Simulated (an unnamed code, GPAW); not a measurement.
**Cutoff, mesh and smearing for a 8-layer slab of Ir(100)**

How do cutoff, mesh, smearing and the dipole layer change the work function of a 8-layer slab of Ir(100)?

Program: GPAW 26.7.0 and the unnamed code. Level of theory: unnamed-code plane waves; slab in vacuum with a dipole correction, relaxation, in the first sound run; inputs show where later runs differ. Results are calculated unless marked as measured.

Most raw output is cut from this account.

## 1. The structure

The cell holds 8 atoms: 8 Ir. Its edges and angles: a = 2.715 Å, b = 2.715 Å, c = 29.440 Å, α = 90.0°, β = 90.0°, γ = 90.0°. Vacuum lies along c.

## 2. Relaxation

The atoms are relaxed first, since the surface dipole, and with it the work function, follows the positions of the outer layers. The lowest 4 atoms are held at bulk positions and keep their forces.

input.yaml reads:

```yaml
crystal:
  lattice:
    - [2.7152900398, 0.0, 0.0]
    - [0.0, 2.7152900398, 0.0]
    - [0.0, 0.0, 29.44]
  atoms:
    - { symbol: Ir, position: [0.5, 0.5, 0.2717391304] }
    - { symbol: Ir, position: [0.0, 0.0, 0.3369565217] }
    - { symbol: Ir, position: [0.5, 0.5, 0.402173913] }
    - { symbol: Ir, position: [0.0, 0.0, 0.4673913043] }
    - { symbol: Ir, position: [0.5, 0.5, 0.5326086957] }
    - { symbol: Ir, position: [0.0, 0.0, 0.597826087] }
    - { symbol: Ir, position: [0.5, 0.5, 0.6630434783] }
    - { symbol: Ir, position: [0.0, 0.0, 0.7282608696] }
kpoints:
  mp_grid: { grid: [12, 12, 1] }
hamiltonian:
  xc: pbe
scf:
  occupations: { method: fermi_dirac, width: 0.1 }
efield:
  axis: 3
  dipole_correction: true
  ramp_width: 0.05
relax:
  f_tol: 0.02
  max_steps: 60
  constraints: [{ sites: [0, 1, 2, 3] }]
output:
  write_potential: true
  write_density: true
  volumetric_format: npy
```

Started as:

```bash
$ dft run input.yaml --threads 2 --pin off --max-ram 4096MiB --backend cpu --events-out ev --progress --plain --runs-dir out
```

Elapsed: 1.9 min, on 2 threads of Intel Xeon at 2.70GHz, shared host; peak memory 0.74 GiB; 3.7 min of CPU time.

Relaxation path:

```csv
step,energy less that of the first step (eV),largest force component (eV/Å)
1,0.0000,1.0524
2,0.0098,1.1259
3,-0.0458,0.1065
4,-0.0465,0.0273
5,-0.0465,0.0007
```

Relaxation step 2 was tried and not accepted.

The run keeps the 8 symmetry operations that it works with, so distortions that break them were not tested.

The atoms that moved most (Å):

```csv
atom,dx,dy,dz,length
Ir7,0.000,0.000,0.103,0.103
Ir6,0.000,0.000,0.057,0.057
Ir5,0.000,0.000,0.030,0.030
Ir8,0.000,0.000,0.030,0.030
```

This step gave:

```
free energy             : -95479.9141 eV
smearing term TS        : 0.2913 eV
symmetry operations     : 8
upper work function     : 5.550 eV
lower work function     : 5.549 eV
dipole along the normal : -6.63e-5 e·Å
dipole field            : -5.53e-5 V/Å
vacuum level above      : 16.32 eV
vacuum level below      : 16.32 eV
```

The electrostatic potential energy of an electron (with the applied field's), less the Fermi level, planar mean oscillates, so the rows of the table below give means over windows of 1.91 Å about each position, cut where the curve ends. Its maxima inside the range that stand out by 2 % of the span (Å: eV): 9.0: -4.60, 10.9: -4.99, 12.8: -4.99, 14.7: -4.50, 16.6: -4.66, 18.7: -4.42, 20.6: -6.08. Its minima: 7.9: -20.2, 9.9: -20.9, 11.8: -20.9, 13.7: -20.8, 15.8: -20.9, 17.7: -20.9, 19.6: -21.0, 21.5: -20.5.

Table of electrostatic potential energy of an electron (with the applied field's), less the Fermi level, planar mean by z; means over each step:

```csv
z (Å),"electrostatic potential energy of an electron (with the applied field's), less the Fermi level, planar mean (eV)"
0.95,5.55
2.86,5.55
4.77,5.52
6.68,0.418
8.59,-13.0
10.50,-13.5
12.41,-13.5
14.32,-13.2
16.23,-13.2
18.14,-13.1
20.05,-14.0
21.96,-9.63
23.87,5.27
25.78,5.55
27.69,5.55
```

The valence density, planar mean oscillates, so the rows of the table below give means over windows of 1.91 Å about each position, cut where the curve ends. Its maxima inside the range that stand out by 2 % of the span (Å: e/Å³): 7.9: 1.93, 9.9: 1.95, 11.8: 1.94, 13.7: 1.94, 15.8: 1.95, 17.7: 1.96, 19.6: 1.96, 21.5: 1.94. Its minima: 9.0: 0.508, 10.9: 0.507, 12.8: 0.505, 14.7: 0.484, 16.6: 0.491, 18.7: 0.479, 20.6: 0.581.

Table of valence density, planar mean by z; means over each step:

```csv
z (Å),"valence density, planar mean (e/Å³)"
2.86,6.6e-6
4.77,0.00119
6.68,0.274
8.59,1.19
10.50,1.20
12.41,1.20
14.32,1.18
16.23,1.18
18.14,1.17
20.05,1.24
21.96,0.998
23.87,0.0115
25.78,6.4e-5
```

The relaxation lowered the energy of the cell by 0.0465 eV.

## 3. The slab's potential

With the geometry fixed, the planar mean of the potential gives the vacuum level on each side.

This step: GPAW, PAW setups; slab in vacuum (GPAW 26.7.0).

run.py reads:

```python
import json
import numpy as np
from ase import Atoms
from gpaw import GPAW, PW

slab = Atoms(
    ['Ir', 'Ir', 'Ir', 'Ir', 'Ir', 'Ir', 'Ir', 'Ir'],
    positions=[
        [1.35765, 1.35765, 8.00000],
        [0.00000, 0.00000, 9.92000],
        [1.35765, 1.35765, 11.84000],
        [0.00000, 0.00000, 13.76000],
        [1.35765, 1.35765, 15.70989],
        [0.00000, 0.00000, 17.65694],
        [1.35765, 1.35765, 19.62349],
        [0.00000, 0.00000, 21.46956]],
    cell=[[2.71529, 0.0, 0.0], [0.0, 2.71529, 0.0], [0.0, 0.0, 29.44]],
    pbc=[True, True, False])

slab.calc = GPAW(mode=PW(400), xc='PBE', kpts={'size': (12, 12, 1), 'gamma': True},
                 occupations={'name': 'fermi-dirac', 'width': 0.1}, nbands='140%',
                 convergence={'density': 1e-05}, maxiter=200,
                 poissonsolver={'dipolelayer': 'xy'},
                 symmetry={'tolerance': 1e-3}, txt='slab.txt')
result = {}
energy = slab.get_potential_energy()
fermi = slab.calc.get_fermi_level()
v = slab.calc.get_electrostatic_potential().mean((0, 1)) - fermi
n = slab.calc.get_pseudo_density().mean((0, 1))
L = slab.cell[2, 2]
z = np.arange(len(v)) * L / len(v)
low, high = slab.positions[:, 2].min(), slab.positions[:, 2].max()
below, above = np.interp([low - 5.8, high + 5.8], z, v)
slopes = [np.interp(x, z, np.gradient(v, z)) for x in (low - 5.8, high + 5.8)]
eps = np.array([[slab.calc.get_eigenvalues(k, s) for k in range(len(slab.calc.get_ibz_k_points()))]
                for s in range(slab.calc.get_number_of_spins())]) - fermi
top, bottom = eps[eps < 0].max(), eps[eps > 0].min()
dipole = slab.get_dipole_moment()[2]
print(f'energy {energy:.4f} eV, Fermi level {fermi:.4f} eV, dipole {dipole:.5f} e A')
print(f'potential 5.8 A off the faces, from the Fermi level: lower {below:.4f} eV, upper {above:.4f} eV')
print(f'slope of the potential there: lower {slopes[0]:.5f}, upper {slopes[1]:.5f} eV/A')
print(f'nearest levels on the mesh: {top:.4f} and {bottom:.4f} eV')
print('magnetic moment', round(slab.get_magnetic_moment(), 3))
result.update(energy=energy, fermi=fermi, dipole=dipole, below=below, above=above, slopes=slopes, edges=[top, bottom],
              z=z.tolist(), v=v.tolist(), n=n.tolist(), positions=slab.positions.tolist(),
              forces=slab.get_forces(apply_constraint=False).tolist(), moments=slab.get_magnetic_moments().tolist())
json.dump(result, open('result.json', 'w'))
```

Started as:

```bash
$ OMP_NUM_THREADS=1 OPENBLAS_NUM_THREADS=1 python run.py
```

Numbers from this step:

| Property | Result |
| --- | --- |
| dipole along the normal | -1.13e-5 e·Å |
| levels nearest the Fermi level on the mesh | -0.003006, 0.02133 eV from the Fermi level |
| upper work function | 5.540 eV |
| lower work function | 5.538 eV |

The electrostatic potential energy of an electron (without an applied field's), less the Fermi level, planar mean oscillates, so the rows of the table below give means over windows of 1.89 Å about each position, cut where the curve ends. Its maxima inside the range that stand out by 2 % of the span (Å: eV): 8.9: -4.32, 10.8: -4.83, 12.8: -4.76, 14.7: -4.28, 16.7: -4.35, 18.6: -4.09, 20.5: -5.59. Its minima: 8.0: -26.0, 9.9: -26.6, 11.9: -26.6, 13.8: -26.7, 15.7: -26.5, 17.7: -26.6, 19.7: -26.7, 21.4: -26.1.

Electrostatic potential energy of an electron (without an applied field's), less the Fermi level, planar mean against z; means over each step:

```csv
z (Å),"electrostatic potential energy of an electron (without an applied field's), less the Fermi level, planar mean (eV)"
0.94,5.54
2.83,5.54
4.73,5.51
6.62,1.37
8.51,-14.3
10.40,-14.9
12.29,-14.9
14.18,-14.7
16.07,-14.7
17.96,-14.7
19.85,-15.3
21.74,-13.0
23.62,5.01
25.52,5.54
27.41,5.54
29.30,5.54
```

The pseudo valence density, planar mean oscillates, so the rows of the table below give means over windows of 1.89 Å about each position, cut where the curve ends. Its maxima inside the range that stand out by 2 % of the span (Å: e/Å³): 8.0: 1.99, 9.9: 1.99, 11.8: 1.97, 13.7: 1.93, 15.8: 1.97, 17.7: 2.00, 19.6: 1.96, 21.4: 1.99. Its minima: 9.0: 0.496, 10.9: 0.493, 12.8: 0.489, 14.7: 0.470, 16.6: 0.477, 18.7: 0.467, 20.6: 0.546.

Pseudo valence density, planar mean against z; means over each step:

z (Å), pseudo valence density, planar mean (e/Å³) and a bar:
```
     2.83       0.00 
     4.73       0.00 
     6.62       0.18 #####
     8.51       1.06 #############################
    10.40       1.06 #############################
    12.29       1.06 ##############################
    14.18       1.05 #############################
    16.07       1.06 #############################
    17.96       1.05 #############################
    19.85       1.08 ##############################
    21.74       0.98 ###########################
    23.62       0.02 #
    25.52       0.00
```

Force by atom:

```csv
atom,x (eV/Å),y (eV/Å),z (eV/Å),size
Ir1,0.00,0.00,0.70,0.70
Ir2,0.00,0.00,-1.05,1.05
Ir3,0.00,0.00,-0.02,0.02
Ir4,0.00,0.00,0.42,0.42
Ir5,0.00,0.00,0.00,0.00
Ir6,0.00,0.00,0.00,0.00
Ir7,0.00,0.00,-0.01,0.01
Ir8,0.00,0.00,-0.03,0.03
```

The potential is flat to 1.4e-4 eV/Å where it is read, so the vacuum is wide enough. The geometry is the other program's minimum; here the largest force on a free atom is 0.032 eV/Å.

## 4. Cutoff 200

The cutoff limits how sharply the smooth valence waves can vary, which tells mostly near the atoms.

Edit run.py of step 3 so:

```diff
@@ -19,3 +19,3 @@
 
-slab.calc = GPAW(mode=PW(400), xc='PBE', kpts={'size': (12, 12, 1), 'gamma': True},
+slab.calc = GPAW(mode=PW(200), xc='PBE', kpts={'size': (12, 12, 1), 'gamma': True},
                  occupations={'name': 'fermi-dirac', 'width': 0.1}, nbands='140%',
```

The run finished. A setting was moved off its sound value on purpose, so it serves as a test and not as the result.

The fault put into the input: a cutoff under that of the base run: the energy of the cell lies 4.9 eV from the base value (ecut = 200).

The two runs compared:

```csv
quantity,this run,sound run,difference
upper work function (eV),5.5706,5.5400,0.0306
lower work function (eV),5.5736,5.5380,0.0356
```

The two runs differ clearly in the lower work function: 5.57 eV against 5.54 eV.

## 5. Cutoff 300

Edit run.py of step 4 so:

```diff
@@ -19,3 +19,3 @@
 
-slab.calc = GPAW(mode=PW(200), xc='PBE', kpts={'size': (12, 12, 1), 'gamma': True},
+slab.calc = GPAW(mode=PW(300), xc='PBE', kpts={'size': (12, 12, 1), 'gamma': True},
                  occupations={'name': 'fermi-dirac', 'width': 0.1}, nbands='140%',
```

The run finished. A setting was moved off its sound value on purpose, so it serves as a test and not as the result.

The fault put into the input: a cutoff under that of the base run: the energy of the cell lies 1.4 eV from the base value (ecut = 300).

The two runs compared:

```csv
quantity,this run,sound run,difference
upper work function (eV),5.5483,5.5400,0.00835
lower work function (eV),5.5481,5.5380,0.0101
```

## 6. Cutoff 700: ecut = 700

Edit run.py of step 5 so:

```diff
@@ -19,3 +19,3 @@
 
-slab.calc = GPAW(mode=PW(300), xc='PBE', kpts={'size': (12, 12, 1), 'gamma': True},
+slab.calc = GPAW(mode=PW(700), xc='PBE', kpts={'size': (12, 12, 1), 'gamma': True},
                  occupations={'name': 'fermi-dirac', 'width': 0.1}, nbands='140%',
```

This step gave:

- dipole along the normal: 4.68e-6 e·Å
- levels nearest the Fermi level on the mesh: -0.003214, 0.02160 eV from the Fermi level
- upper work function: 5.541 eV
- lower work function: 5.539 eV

The electrostatic potential energy of an electron (without an applied field's), less the Fermi level, planar mean oscillates, so the rows of the table below give means over windows of 1.96 Å about each position, cut where the curve ends. Its maxima inside the range that stand out by 2 % of the span (Å: eV): 8.9: -4.37, 10.9: -4.72, 12.8: -4.79, 14.7: -4.28, 16.7: -4.30, 18.6: -4.06, 20.5: -5.50. Its minima: 8.0: -26.0, 9.9: -26.7, 11.9: -26.7, 13.7: -26.7, 15.7: -26.7, 17.7: -26.6, 19.6: -26.8, 21.4: -26.0.

The electrostatic potential energy of an electron (without an applied field's), less the Fermi level, planar mean by z; means over each step:

```csv
z (Å),"electrostatic potential energy of an electron (without an applied field's), less the Fermi level, planar mean (eV)"
0.98,5.54
2.94,5.54
4.90,5.50
6.86,-2.01
8.82,-14.7
10.78,-15.1
12.74,-15.1
14.70,-14.6
16.66,-14.7
18.62,-14.4
20.58,-15.9
22.54,-3.11
24.50,5.49
26.46,5.54
28.42,5.54
```

The pseudo valence density, planar mean oscillates, so the rows of the table below give means over windows of 1.96 Å about each position, cut where the curve ends. Its maxima inside the range that stand out by 2 % of the span (Å: e/Å³): 8.0: 1.99, 10.0: 1.97, 11.8: 1.97, 13.7: 2.00, 15.7: 2.00, 17.7: 2.00, 19.6: 2.00, 21.4: 1.97. Its minima: 9.0: 0.491, 11.0: 0.496, 12.8: 0.490, 14.7: 0.470, 16.7: 0.471, 18.6: 0.460, 20.6: 0.546.

The pseudo valence density, planar mean by z; means over each step:

```csv
z (Å),"pseudo valence density, planar mean (e/Å³)"
2.94,8.5e-6
4.90,0.00175
6.86,0.367
8.82,1.07
10.78,1.08
12.74,1.08
14.70,1.05
16.66,1.05
18.62,1.03
20.58,1.15
22.54,0.431
24.50,0.00217
26.46,1.1e-5
```

Force by atom:

```csv
atom,x (eV/Å),y (eV/Å),z (eV/Å),size
Ir1,0.00,0.00,0.70,0.70
Ir2,0.00,0.00,-1.05,1.05
Ir3,0.00,0.00,-0.02,0.02
Ir4,0.00,0.00,0.42,0.42
Ir5,0.00,0.00,0.00,0.00
Ir6,0.00,0.00,0.00,0.00
Ir7,0.00,0.00,-0.01,0.01
Ir8,0.00,0.00,-0.04,0.04
```

The upper face's work function is 5.541 eV, against 5.540 eV in the first plane-wave PBE run at this geometry.

## 7. K mesh 4×4

The mesh in the plane samples the bands: a metal's Fermi level needs it dense, and band edges must lie on it.

Edit run.py of step 6 so:

```diff
@@ -19,3 +19,3 @@
 
-slab.calc = GPAW(mode=PW(700), xc='PBE', kpts={'size': (12, 12, 1), 'gamma': True},
+slab.calc = GPAW(mode=PW(400), xc='PBE', kpts={'size': (4, 4, 1), 'gamma': True},
                  occupations={'name': 'fermi-dirac', 'width': 0.1}, nbands='140%',
```

The run finished with changed settings (kpts = [4, 4]); it serves as a test.

Side by side:

```csv
quantity,this run,sound run,difference
upper work function (eV),5.4562,5.5400,-0.0838
lower work function (eV),5.4573,5.5380,-0.0807
```

One result that differs is the upper work function, 5.46 eV against 5.54 eV.

## 8. K mesh 7×7

Edit run.py of step 7 so:

```diff
@@ -19,3 +19,3 @@
 
-slab.calc = GPAW(mode=PW(400), xc='PBE', kpts={'size': (4, 4, 1), 'gamma': True},
+slab.calc = GPAW(mode=PW(400), xc='PBE', kpts={'size': (7, 7, 1), 'gamma': True},
                  occupations={'name': 'fermi-dirac', 'width': 0.1}, nbands='140%',
```

The run finished with changed settings (kpts = [7, 7]); it serves as a test.

The two runs compared:

```csv
quantity,this run,sound run,difference
upper work function (eV),5.5651,5.5400,0.0252
lower work function (eV),5.5620,5.5380,0.0239
```

## 9. K mesh 18×18: kpts = [18, 18]

Edit run.py of step 8 so:

```diff
@@ -19,3 +19,3 @@
 
-slab.calc = GPAW(mode=PW(400), xc='PBE', kpts={'size': (7, 7, 1), 'gamma': True},
+slab.calc = GPAW(mode=PW(400), xc='PBE', kpts={'size': (18, 18, 1), 'gamma': True},
                  occupations={'name': 'fermi-dirac', 'width': 0.1}, nbands='140%',
```

This step gave:

```yaml
dipole_along_the_normal: -2.41e-4 e·Å
levels_nearest_the_fermi_level_on_the_mesh: -0.002072, 0.002533 eV from the Fermi level
upper_work_function: 5.543 eV
lower_work_function: 5.536 eV
```

The electrostatic potential energy of an electron (without an applied field's), less the Fermi level, planar mean oscillates, so the rows of the table below give means over windows of 1.89 Å about each position, cut where the curve ends. Its maxima inside the range that stand out by 2 % of the span (Å: eV): 8.9: -4.33, 10.8: -4.83, 12.8: -4.76, 14.7: -4.29, 16.7: -4.35, 18.6: -4.10, 20.5: -5.59. Its minima: 8.0: -26.0, 9.9: -26.6, 11.9: -26.6, 13.8: -26.7, 15.7: -26.5, 17.7: -26.6, 19.7: -26.7, 21.4: -26.1.

The electrostatic potential energy of an electron (without an applied field's), less the Fermi level, planar mean by z; means over each step:

z (Å), electrostatic potential energy of an electron (without an applied field's), less the Fermi level, planar mean (eV) and a bar from the least value:
```
     0.94        5.5 ##############################
     2.83        5.5 ##############################
     4.73        5.5 ##############################
     6.62        1.4 ########################
     8.51      -14.3 #
    10.40      -14.9 #
    12.29      -15.0 
    14.18      -14.7 #
    16.07      -14.8 #
    17.96      -14.7 #
    19.85      -15.3 
    21.74      -13.0 ###
    23.62        5.0 #############################
    25.52        5.5 ##############################
    27.41        5.5 ##############################
    29.30        5.5 ##############################
```

The upper face's work function is 5.543 eV, against 5.540 eV in the first plane-wave PBE run at this geometry.

## 10. Scheme Fermi-Dirac, smearing 0.3

Smearing changes the occupations near the Fermi level, and with them the level itself. Smearing helps the SCF of a metal converge, but it blurs occupations at band edges near the Fermi level.

Edit run.py of step 9 so:

```diff
@@ -19,4 +19,4 @@
 
-slab.calc = GPAW(mode=PW(400), xc='PBE', kpts={'size': (18, 18, 1), 'gamma': True},
-                 occupations={'name': 'fermi-dirac', 'width': 0.1}, nbands='140%',
+slab.calc = GPAW(mode=PW(400), xc='PBE', kpts={'size': (12, 12, 1), 'gamma': True},
+                 occupations={'name': 'fermi-dirac', 'width': 0.3}, nbands='140%',
                  convergence={'density': 1e-05}, maxiter=200,
```

Numbers from this step:

```
dipole along the normal                    : 7.07e-5 e·Å
levels nearest the Fermi level on the mesh : -0.01711, 0.004695 eV from the Fermi level
upper work function                        : 5.488 eV
lower work function                        : 5.489 eV
```

(Part 1 of 2 ends here.)

[Logs are printed without paths, hosts, clocks, repeated set-up lines and the standing remarks that a program may print on its own settings, such as how far it seeks lower states.]

[Hosts, paths, dates, database ids (printed as entryN), source tags and the programs' standing remarks are cut or masked in the printed files.]
